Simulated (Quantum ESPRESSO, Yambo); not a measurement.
Planning a run of Yambo 5.3.0 on CaClF (1T monolayer (Janus)). The input:

```
HF_and_locXC
gw0
dyson
ppa
em1d
rim_cut
rim_w
RandQpts= 3000000
RandGvec= 100 RL
CUTGeo= "slab z"
RandGvecW= 9 RL
EXXRLvcs= 72 Ry
VXCRLvcs= 288 Ry
Chimod= "HARTREE"
% BndsRnXp
 1 | 100 |
%
NGsBlkXp= 8 Ry
% LongDrXp
 1 | 1 | 0 |
%
% GbndRnge
 1 | 100 |
%
DysSolver= "n"
ExtendOut
PPAPntXp= 27.21138 eV
% QPkrange
 1 | 7 | 7 | 17 |
%
GfnQPdb= "E < ./gw2_fix/ndb.QP"
```

```sh
OMP_NUM_THREADS=1 mpirun -n 4 yambo -F gw3.in -J gw3,gw1_W -C gw3 > gw3.log
```

The stored states that it reads are on a 6×6×1 mesh. The cell holds 3 atoms: 1 Ca, 1 F and 1 Cl. Cell: a = 3.806 Å, b = 3.806 Å, c = 15.000 Å, α = 90.0°, β = 90.0°, γ = 120.0°. Vacuum lies along c.

Question: Estimate wall time and host memory on 4 MPI ranks of Arm Neoverse V2, shared host.

It took 10 min; on shared hardware allow 5.1 min to 20 min. Peak host memory was 2.5 GiB.

The screening grows as filled bands × empty bands × pairs of k points, times the square of the screening basis for the matrix.

[Paths, hosts, dates, memory and timing lines, banners, echoed tables and standing remarks are left out of the program output.]

[Logs are printed without paths, hosts, clocks, repeated set-up lines and the standing remarks that a program may print on its own settings, such as how far it seeks lower states.]

[Runs of the session that timed out or met a known fault of the program may be left out.]

[Hosts, paths, dates, database ids (printed as entryN), source tags and the programs' standing remarks are cut or masked in the printed files.]

[This study's Quantum ESPRESSO runs used version 7.5.]
